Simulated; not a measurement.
# Dielectric response of CaF2 (110) films, part 5 of 7

How well do thin fluorite CaF2 (110) films screen a perpendicular field?

Plane-wave DFT, PBEsol, built-in PAW.

So far. Step 23 (Relaxation, 21 atoms, units 7): The gap is 5.85 eV, with the valence edge 6.74 eV and the conduction edge 0.89 eV under the upper vacuum level. Step 24 (Single point on the relaxed film, 21 atoms, units 7): The gap is 5.85 eV, with the valence edge 6.74 eV and the conduction edge 0.89 eV under the upper vacuum level.

### 25. Atoms held, 21 atoms, units 7, field 0.05 V/Å

Contents of input.yaml:

```yaml
crystal:
  lattice:
    - [3.86080303, 0.0, 0.0]
    - [0.0, 5.46, 0.0]
    - [0.0, 0.0, 29.5824090758]
  atoms:
    - { symbol: Ca, position: [0.5, 0.5, 0.3126693007] }
    - { symbol: F, position: [0.0, 0.735832279, 0.3068063849] }
    - { symbol: F, position: [0.0, 0.264167721, 0.3068063849] }
    - { symbol: Ca, position: [0.0, 0.0, 0.3683334398] }
    - { symbol: F, position: [0.5, 0.247825144, 0.3719796096] }
    - { symbol: F, position: [0.5, 0.752174856, 0.3719796096] }
    - { symbol: Ca, position: [0.5, 0.5, 0.4365440456] }
    - { symbol: F, position: [0.0, 0.7492910732, 0.4353351395] }
    - { symbol: F, position: [0.0, 0.2507089268, 0.4353351395] }
    - { symbol: Ca, position: [0.0, 0.0, 0.5000000003] }
    - { symbol: F, position: [0.5, 0.2489251752, 0.5000000001] }
    - { symbol: F, position: [0.5, 0.7510748248, 0.5000000001] }
    - { symbol: Ca, position: [0.5, 0.5, 0.5634559548] }
    - { symbol: F, position: [0.0, 0.7492910727, 0.5646648601] }
    - { symbol: F, position: [0.0, 0.2507089273, 0.5646648601] }
    - { symbol: Ca, position: [0.0, 0.0, 0.6316665607] }
    - { symbol: F, position: [0.5, 0.2478251442, 0.6280203903] }
    - { symbol: F, position: [0.5, 0.7521748558, 0.6280203903] }
    - { symbol: Ca, position: [0.5, 0.5, 0.6873306993] }
    - { symbol: F, position: [0.0, 0.7358322791, 0.6931936149] }
    - { symbol: F, position: [0.0, 0.2641677209, 0.6931936149] }
kpoints:
  mp_grid: { grid: [8, 6, 1] }
hamiltonian:
  xc: pbesol
scf:
  occupations: { method: fixed }
  convergence: { dr2_threshold: 1.0e-10 }
efield:
  axis: 3
  dipole_correction: true
  ramp_position: 0.97
  ramp_width: 0.06
  amplitude: 0.05
output:
  write_potential: true
  write_density: true
  volumetric_format: npy
```

The run is started by

```
$ dft run input.yaml --threads 16 --pin off --max-ram 32768MiB --backend cpu --events-out ev --progress --plain --runs-dir out
```

Numbers of over 12 decimals in the logs are rounded to 6 here.

What it wrote:

```text
[...]
Crystal: 21 atoms, lattice volume = 623.597 Å³
Basis set: ecut = 420 eV, 12237 PW (Γ)
Bands: 105, of which v1, the nominal top of the filled ones, is band 84 counted from 1 (83 counted from 0)
Symmetry: 4 space group operations
k-points: 20 of 48
[...]
k-point 0: bands = [... 80 lower, -2.5973, -2.4870, -2.0844, -1.8414, 3.7075, 4.0895, 4.6990, 5.1277, ... 17 higher]
  k-point 1: bands = [... 80 lower, -2.6519, -2.5941, -2.2290, -1.9859, 3.8499, 4.2366, 4.8529, 5.3131, ... 17 higher]
  k-point 2: bands = [... 80 lower, -2.6830, -2.5893, -2.5697, -2.3289, 4.2338, 4.6245, 5.2793, 5.5939, ... 17 higher]
  k-point 19: bands = [... 80 lower, -2.6971, -2.6893, -2.5499, -2.4921, 5.7638, 5.8597, 5.8859, 5.9425, ... 17 higher]
[key lines of the parts left out:]
SCF converged after 13 iterations
Free energy (F): -23804.487890 eV
Fermi energy:    -1.841399 eV
Dipole field:    D = 0.013216 V/Å  (p = 0.045547 e·Å, saw-weighted, corrected)
```

It took 20 s on 16 threads of Arm Neoverse V1, shared host; peak memory 4.8 GiB; 5.2 min of CPU time.

The dipole is 0.0455 e·Å, and the gap on the mesh 5.549 eV.

### 26. Single point, 21 atoms, units 7, field -0.05 V/Å

Edit input.yaml of step 25 so:

```diff
@@ -39,3 +39,3 @@
   ramp_width: 0.06
-  amplitude: 0.05
+  amplitude: -0.05
 output:
```

What it wrote:

```text
[...]
Crystal: 21 atoms, lattice volume = 623.597 Å³
Basis set: ecut = 420 eV, 12237 PW (Γ)
Bands: 105, of which v1, the nominal top of the filled ones, is band 84 counted from 1 (83 counted from 0)
Symmetry: 4 space group operations
k-points: 20 of 48
[...]
k-point 0: bands = [... 80 lower, -2.5973, -2.4870, -2.0844, -1.8414, 3.7075, 4.0895, 4.6990, 5.1277, ... 17 higher]
  k-point 1: bands = [... 80 lower, -2.6519, -2.5941, -2.2290, -1.9859, 3.8499, 4.2366, 4.8529, 5.3131, ... 17 higher]
  k-point 2: bands = [... 80 lower, -2.6830, -2.5893, -2.5697, -2.3289, 4.2338, 4.6245, 5.2793, 5.5939, ... 17 higher]
  k-point 19: bands = [... 80 lower, -2.6971, -2.6893, -2.5499, -2.4921, 5.7638, 5.8597, 5.8859, 5.9425, ... 17 higher]
[key lines of the parts left out:]
SCF converged after 13 iterations
Free energy (F): -23804.487890 eV
Fermi energy:    -1.841399 eV
Dipole field:    D = -0.013216 V/Å  (p = -0.045546 e·Å, saw-weighted, corrected)
```

It took 20 s on 16 threads; peak memory 4.8 GiB; 5.1 min of CPU time.

The dipole is -0.0455 e·Å, and the gap on the mesh 5.549 eV.

### 27. Response with the atoms held, 21 atoms, units 7

This step: plane-wave DFT, PBEsol, built-in PAW; response to a field along the normal, atoms held.

Local field over the applied field, running mean. From the potentials at -0.05 and 0.05 V/Å; running mean over 1.93 Å, taken twice. Table of local field over applied field by z:

| z (Å) | local field over applied field |
| --- | --- |
| 4.5 | 1.000 |
| 5.0 | 0.999 |
| 5.5 | 0.997 |
| 6.0 | 0.990 |
| 6.5 | 0.970 |
| 7.0 | 0.922 |
| 7.5 | 0.836 |
| 8.0 | 0.719 |
| 8.5 | 0.595 |
| 9.0 | 0.494 |
| 9.5 | 0.432 |
| 10.0 | 0.412 |
| 10.5 | 0.414 |
| 11.0 | 0.423 |
| 11.5 | 0.432 |
| 12.0 | 0.436 |
| 12.5 | 0.435 |
| 13.0 | 0.432 |
| 13.5 | 0.430 |
| 14.0 | 0.430 |
| 14.5 | 0.430 |
| 15.0 | 0.430 |
| 15.5 | 0.430 |
| 16.0 | 0.430 |
| 16.5 | 0.432 |
| 17.0 | 0.434 |
| 17.5 | 0.436 |
| 18.0 | 0.433 |
| 18.5 | 0.425 |
| 19.0 | 0.415 |
| 19.5 | 0.411 |
| 20.0 | 0.426 |
| 20.5 | 0.481 |
| 21.0 | 0.576 |
| 21.5 | 0.698 |
| 22.0 | 0.819 |
| 22.5 | 0.911 |
| 23.0 | 0.964 |
| 23.5 | 0.988 |
| 24.0 | 0.996 |
| 24.5 | 0.999 |
| 25.0 | 1.000 |

The induced dipole is that of a conductor 7.82 Å thick.

### 28. Relaxing the film, 27 atoms, units 9

This step: plane-wave DFT, PBEsol, built-in PAW.

System of this step: CaF2 (110), 9 units. The cell holds 27 atoms: 9 Ca and 18 F. Its edges and angles: a = 3.861 Å, b = 5.460 Å, c = 33.443 Å, α = 90.0°, β = 90.0°, γ = 90.0°. It derives from CaF2 (fluorite CaF2). Vacuum lies along c.

The next thickness, treated alike, so that differences show the interior and the faces cancel.

Contents of input.yaml:

```yaml
crystal:
  lattice:
    - [3.86080303, 0.0, 0.0]
    - [0.0, 5.46, 0.0]
    - [0.0, 0.0, 33.4432121011]
  atoms:
    - { symbol: Ca, position: [0.5, 0.5, 0.2691129062] }
    - { symbol: F, position: [0.0, 0.75, 0.2691129062] }
    - { symbol: F, position: [0.0, 0.25, 0.2691129062] }
    - { symbol: Ca, position: [0.0, 0.0, 0.3268346796] }
    - { symbol: F, position: [0.5, 0.25, 0.3268346796] }
    - { symbol: F, position: [0.5, 0.75, 0.3268346796] }
    - { symbol: Ca, position: [0.5, 0.5, 0.3845564531] }
    - { symbol: F, position: [0.0, 0.75, 0.3845564531] }
    - { symbol: F, position: [0.0, 0.25, 0.3845564531] }
    - { symbol: Ca, position: [0.0, 0.0, 0.4422782265] }
    - { symbol: F, position: [0.5, 0.25, 0.4422782265] }
    - { symbol: F, position: [0.5, 0.75, 0.4422782265] }
    - { symbol: Ca, position: [0.5, 0.5, 0.5] }
    - { symbol: F, position: [0.0, 0.75, 0.5] }
    - { symbol: F, position: [0.0, 0.25, 0.5] }
    - { symbol: Ca, position: [0.0, 0.0, 0.5577217735] }
    - { symbol: F, position: [0.5, 0.25, 0.5577217735] }
    - { symbol: F, position: [0.5, 0.75, 0.5577217735] }
    - { symbol: Ca, position: [0.5, 0.5, 0.6154435469] }
    - { symbol: F, position: [0.0, 0.75, 0.6154435469] }
    - { symbol: F, position: [0.0, 0.25, 0.6154435469] }
    - { symbol: Ca, position: [0.0, 0.0, 0.6731653204] }
    - { symbol: F, position: [0.5, 0.25, 0.6731653204] }
    - { symbol: F, position: [0.5, 0.75, 0.6731653204] }
    - { symbol: Ca, position: [0.5, 0.5, 0.7308870938] }
    - { symbol: F, position: [0.0, 0.75, 0.7308870938] }
    - { symbol: F, position: [0.0, 0.25, 0.7308870938] }
kpoints:
  mp_grid: { grid: [8, 6, 1] }
hamiltonian:
  xc: pbesol
scf:
  occupations: { method: fixed }
  convergence: { dr2_threshold: 1.0e-09 }
efield:
  axis: 3
  dipole_correction: true
  ramp_position: 0.97
  ramp_width: 0.06
relax:
  f_tol: 0.003
  max_steps: 100
output:
  write_potential: true
  write_density: true
  volumetric_format: npy
```

What it wrote:

```text
[...]
Crystal: 27 atoms, lattice volume = 704.982 Å³
Basis set: ecut = 420 eV, 13813 PW (Γ), exchange–correlation on 54×80×450 points (8 copies of the dense FFT grid, shifted against one another)
Bands: 135, of which v1, the nominal top of the filled ones, is band 108 counted from 1 (107 counted from 0)
Symmetry: 4 space group operations
k-points: 20 of 48
[...]
- { symbol: Ca, position: [0.5, 0.5, 0.612925] }
[...]
- { symbol: Ca, position: [0, 0, 0.673495] }
    - { symbol: F, position: [0.5, 0.247807, 0.670174] }
    - { symbol: F, position: [0.5, 0.752193, 0.670174] }
    - { symbol: Ca, position: [0.5, 0.5, 0.722629] }
    - { symbol: F, position: [0, 0.735824, 0.727867] }
    - { symbol: F, position: [0, 0.264176, 0.727867] }
[key lines of the parts left out:]
SCF converged after 8 iterations
Free energy (F): -30606.259606 eV
Fermi energy:    -1.307582 eV
Dipole field:    D = -0.000000 V/Å  (p = -0.000000 e·Å, saw-weighted, corrected)
Work function:   Φ+ = 6.7507 eV   Φ− = 6.7507 eV
```

Elapsed: 1.7 min, on 16 threads; peak memory 6.8 GiB.

The relaxation took 6 steps and lowered the energy by 0.42 eV; the largest force on the free atoms ends at 8.0e-4 eV/Å.

The gap is 5.86 eV, with the valence edge 6.75 eV and the conduction edge 0.89 eV under the upper vacuum level.

### 29. The relaxed film, single point, 27 atoms, units 9

The next thickness, treated alike, so that differences show the interior and the faces cancel.

Contents of input.yaml:

```yaml
crystal:
  lattice:
    - [3.86080303, 0.0, 0.0]
    - [0.0, 5.46, 0.0]
    - [0.0, 0.0, 33.4432121011]
  atoms:
    - { symbol: Ca, position: [0.5, 0.5, 0.2773714757] }
    - { symbol: F, position: [0.0, 0.7358242604, 0.2721329264] }
    - { symbol: F, position: [0.0, 0.2641757396, 0.2721329264] }
    - { symbol: Ca, position: [0.0, 0.0, 0.3265051441] }
    - { symbol: F, position: [0.5, 0.2478070866, 0.3298257553] }
    - { symbol: F, position: [0.5, 0.7521929134, 0.3298257553] }
    - { symbol: Ca, position: [0.5, 0.5, 0.3870751133] }
    - { symbol: F, position: [0.0, 0.7492108795, 0.3857985835] }
    - { symbol: F, position: [0.0, 0.2507891205, 0.3857985835] }
    - { symbol: Ca, position: [0.0, 0.0, 0.4426819506] }
    - { symbol: F, position: [0.5, 0.2489973789, 0.4431689531] }
    - { symbol: F, position: [0.5, 0.7510026211, 0.4431689531] }
    - { symbol: Ca, position: [0.5, 0.5, 0.4999999998] }
    - { symbol: F, position: [0.0, 0.7492409986, 0.5000000003] }
    - { symbol: F, position: [0.0, 0.2507590014, 0.5000000003] }
    - { symbol: Ca, position: [0.0, 0.0, 0.557318049] }
    - { symbol: F, position: [0.5, 0.2489973777, 0.5568310467] }
    - { symbol: F, position: [0.5, 0.7510026223, 0.5568310467] }
    - { symbol: Ca, position: [0.5, 0.5, 0.6129248858] }
    - { symbol: F, position: [0.0, 0.7492108842, 0.6142014168] }
    - { symbol: F, position: [0.0, 0.2507891158, 0.6142014168] }
    - { symbol: Ca, position: [0.0, 0.0, 0.6734948546] }
    - { symbol: F, position: [0.5, 0.2478070836, 0.6701742462] }
    - { symbol: F, position: [0.5, 0.7521929164, 0.6701742462] }
    - { symbol: Ca, position: [0.5, 0.5, 0.7226285235] }
    - { symbol: F, position: [0.0, 0.7358242602, 0.7278670734] }
    - { symbol: F, position: [0.0, 0.2641757398, 0.7278670734] }
kpoints:
  mp_grid: { grid: [8, 6, 1] }
hamiltonian:
  xc: pbesol
scf:
  occupations: { method: fixed }
  convergence: { dr2_threshold: 1.0e-09 }
efield:
  axis: 3
  dipole_correction: true
  ramp_position: 0.97
  ramp_width: 0.06
output:
  eigenvalues: true
  write_potential: true
  write_density: true
  volumetric_format: npy
```

What it wrote:

```text
[...]
Crystal: 27 atoms, lattice volume = 704.982 Å³
Basis set: ecut = 420 eV, 13813 PW (Γ)
Bands: 135, of which v1, the nominal top of the filled ones, is band 108 counted from 1 (107 counted from 0)
Symmetry: 4 space group operations
k-points: 20 of 48
[...]
k-point 1: bands = [... 104 lower, -2.0400, -2.0273, -1.4521, -1.4520, 4.7024, 4.7129, 5.6381, 5.8590, ... 23 higher]
  k-point 2: bands = [... 104 lower, -2.0456, -2.0198, -1.7947, -1.7941, 5.0904, 5.0965, 6.0803, 6.3849, ... 23 higher]
  k-point 19: bands = [... 104 lower, -2.0113, -1.9488, -1.9475, -1.9362, 6.4826, 6.5329, 6.5741, 6.6513, ... 23 higher]
[key lines of the parts left out:]
SCF converged after 10 iterations
Free energy (F): -30606.260485 eV
Fermi energy:    -1.307605 eV
Dipole field:    D = 0.000000 V/Å  (p = 0.000000 e·Å, saw-weighted, corrected)
Work function:   Φ+ = 6.7508 eV   Φ− = 6.7508 eV
```

The job ended after 29 s (16 threads; peak memory 6.8 GiB; 7.4 min of CPU time).

The gap is 5.86 eV, with the valence edge 6.75 eV and the conduction edge 0.89 eV under the upper vacuum level.

### 30. Single point, 27 atoms, units 9, field 0.05 V/Å

Edit input.yaml of step 29 so:

```diff
@@ -39,3 +39,3 @@
   occupations: { method: fixed }
-  convergence: { dr2_threshold: 1.0e-09 }
+  convergence: { dr2_threshold: 1.0e-10 }
 efield:
@@ -45,4 +45,4 @@
   ramp_width: 0.06
+  amplitude: 0.05
 output:
-  eigenvalues: true
   write_potential: true
```

What it wrote:

```text
[...]
Crystal: 27 atoms, lattice volume = 704.982 Å³
Basis set: ecut = 420 eV, 13813 PW (Γ)
Bands: 135, of which v1, the nominal top of the filled ones, is band 108 counted from 1 (107 counted from 0)
Symmetry: 4 space group operations
k-points: 20 of 48
[...]
k-point 0: bands = [... 104 lower, -1.9002, -1.8050, -1.4703, -1.1450, 4.3277, 4.7897, 5.3284, 5.6333, ... 23 higher]
  k-point 1: bands = [... 104 lower, -1.9683, -1.8966, -1.6147, -1.2894, 4.4701, 4.9376, 5.4853, 5.8343, ... 23 higher]
  k-point 2: bands = [... 104 lower, -1.9877, -1.9562, -1.8928, -1.6324, 4.8542, 5.3266, 5.9125, 6.2132, ... 23 higher]
  k-point 19: bands = [... 104 lower, -2.0041, -1.9780, -1.8546, -1.7949, 6.3904, 6.4797, 6.4980, 6.5883, ... 23 higher]
[key lines of the parts left out:]
SCF converged after 13 iterations
Free energy (F): -30606.261939 eV
Fermi energy:    -1.145047 eV
Dipole field:    D = 0.014929 V/Å  (p = 0.058162 e·Å, saw-weighted, corrected)
```

The job ended after 32 s (16 threads; peak memory 6.8 GiB).

The dipole is 0.0582 e·Å, and the gap on the mesh 5.473 eV.

### 31. Single point, 27 atoms, units 9, field -0.05 V/Å

Edit input.yaml of step 30 so:

```diff
@@ -45,3 +45,3 @@
   ramp_width: 0.06
-  amplitude: 0.05
+  amplitude: -0.05
 output:
```

What it wrote:

```text
[...]
Crystal: 27 atoms, lattice volume = 704.982 Å³
Basis set: ecut = 420 eV, 13813 PW (Γ)
Bands: 135, of which v1, the nominal top of the filled ones, is band 108 counted from 1 (107 counted from 0)
Symmetry: 4 space group operations
k-points: 20 of 48
[...]
k-point 0: bands = [... 104 lower, -1.9002, -1.8050, -1.4703, -1.1450, 4.3277, 4.7897, 5.3284, 5.6333, ... 23 higher]
  k-point 1: bands = [... 104 lower, -1.9683, -1.8966, -1.6147, -1.2894, 4.4701, 4.9376, 5.4853, 5.8343, ... 23 higher]
  k-point 2: bands = [... 104 lower, -1.9877, -1.9562, -1.8928, -1.6324, 4.8542, 5.3266, 5.9125, 6.2132, ... 23 higher]
  k-point 19: bands = [... 104 lower, -2.0041, -1.9780, -1.8546, -1.7949, 6.3904, 6.4797, 6.4980, 6.5883, ... 23 higher]
[key lines of the parts left out:]
SCF converged after 13 iterations
Free energy (F): -30606.261939 eV
Fermi energy:    -1.145048 eV
Dipole field:    D = -0.014929 V/Å  (p = -0.058162 e·Å, saw-weighted, corrected)
```

The job ended after 32 s (16 threads; peak memory 6.8 GiB).

The dipole is -0.0582 e·Å, and the gap on the mesh 5.473 eV.

### 32. Response with the atoms held, 27 atoms, units 9

This step: plane-wave DFT, PBEsol, built-in PAW; response to a field along the normal, atoms held.

Local field over the applied field, running mean. From the potentials at -0.05 and 0.05 V/Å; running mean over 1.93 Å, taken twice. Table of local field over applied field by z:

| z (Å) | local field over applied field |
| --- | --- |
| 5 | 0.999 |
| 6 | 0.990 |
| 7 | 0.926 |
| 8 | 0.726 |
| 9 | 0.498 |
| 10 | 0.412 |
| 11 | 0.423 |
| 12 | 0.436 |
| 13 | 0.432 |
| 14 | 0.430 |
| 15 | 0.431 |
| 16 | 0.432 |
| 17 | 0.432 |
| 18 | 0.432 |
| 19 | 0.430 |
| 20 | 0.430 |
| 21 | 0.435 |
| 22 | 0.432 |
| 23 | 0.412 |
| 24 | 0.440 |
| 25 | 0.615 |
| 26 | 0.853 |
| 27 | 0.974 |
| 28 | 0.997 |
| 29 | 1.000 |

The induced dipole is that of a conductor 9.99 Å thick.

### 33. Relaxing in the field, 27 atoms, units 9, field 0.05 V/Å

This step: plane-wave DFT, PBEsol, built-in PAW.

The same pair of relaxations in the field for this thickness.

Edit input.yaml of step 31 so:

```diff
@@ -45,3 +45,6 @@
   ramp_width: 0.06
-  amplitude: -0.05
+  amplitude: 0.05
+relax:
+  f_tol: 0.0006
+  max_steps: 70
 output:
```

What it wrote:

```text
[...]
Crystal: 27 atoms, lattice volume = 704.982 Å³
Basis set: ecut = 420 eV, 13813 PW (Γ), exchange–correlation on 54×80×450 points (8 copies of the dense FFT grid, shifted against one another)
Bands: 135, of which v1, the nominal top of the filled ones, is band 108 counted from 1 (107 counted from 0)
Symmetry: 4 space group operations
k-points: 20 of 48
[...]
- { symbol: Ca, position: [0, 0, 0.557386] }
[...]
- { symbol: Ca, position: [0.5, 0.5, 0.613004] }
[...]
- { symbol: Ca, position: [0, 0, 0.673557] }
    - { symbol: F, position: [0.5, 0.247880, 0.670165] }
    - { symbol: F, position: [0.5, 0.752120, 0.670165] }
    - { symbol: Ca, position: [0.5, 0.5, 0.722716] }
    - { symbol: F, position: [0, 0.735788, 0.727800] }
    - { symbol: F, position: [0, 0.264212, 0.727800] }
[key lines of the parts left out:]
SCF converged after 5 iterations
Free energy (F): -30606.261874 eV
Fermi energy:    -1.266171 eV
Dipole field:    D = 0.023273 V/Å  (p = 0.090670 e·Å, saw-weighted, corrected)
```

Run time: 83 s. Hardware: 16 threads; peak memory 6.7 GiB.

The relaxation took 5 steps and lowered the energy by 8.1e-4 eV; the largest force on the free atoms ends at 4.8e-4 eV/Å.

The dipole is 0.0907 e·Å, and the gap on the mesh 5.727 eV.

### 34. Field on, atoms free, 27 atoms, units 9, field -0.05 V/Å

The opposite sign, again from the field-free geometry; the difference of the two cancels what relaxes without a field.

Edit input.yaml of step 33 so:

```diff
@@ -45,3 +45,3 @@
   ramp_width: 0.06
-  amplitude: 0.05
+  amplitude: -0.05
 relax:
```

What it wrote:

```text
[...]
Crystal: 27 atoms, lattice volume = 704.982 Å³
Basis set: ecut = 420 eV, 13813 PW (Γ), exchange–correlation on 54×80×450 points (8 copies of the dense FFT grid, shifted against one another)
Bands: 135, of which v1, the nominal top of the filled ones, is band 108 counted from 1 (107 counted from 0)
Symmetry: 4 space group operations
k-points: 20 of 48
[...]
- { symbol: Ca, position: [0, 0.0, 0.557252] }
[...]
- { symbol: Ca, position: [0.5, 0.5, 0.612858] }
[...]
- { symbol: Ca, position: [0, 0.0, 0.673433] }
    - { symbol: F, position: [0.5, 0.247744, 0.670189] }
    - { symbol: F, position: [0.5, 0.752256, 0.670189] }
    - { symbol: Ca, position: [0.5, 0.5, 0.722549] }
    - { symbol: F, position: [0, 0.735849, 0.727938] }
    - { symbol: F, position: [0, 0.264151, 0.727938] }
[key lines of the parts left out:]
SCF converged after 4 iterations
Free energy (F): -30606.261874 eV
Fermi energy:    -1.266273 eV
Dipole field:    D = -0.023278 V/Å  (p = -0.090692 e·Å, saw-weighted, corrected)
```

Run time: 76 s. Hardware: 16 threads; peak memory 6.7 GiB; 20 min of CPU time.

The relaxation took 5 steps and lowered the energy by 8.1e-4 eV; the largest force on the free atoms ends at 3.5e-4 eV/Å.

The dipole is -0.0907 e·Å, and the gap on the mesh 5.727 eV.

(Part 5 of 7 ends here.)

[Logs are printed without paths, hosts, clocks, repeated set-up lines and the standing remarks that a program may print on its own settings, such as how far it seeks lower states.]

[Hosts, paths, dates, database ids (printed as entryN), source tags and the programs' standing remarks are cut or masked in the printed files.]

[Maps of the electrostatic potential energy from the program leave out the sawtooth potential of an applied field or a dipole correction, so their vacuum need not be flat; planar profiles and work functions include it.]
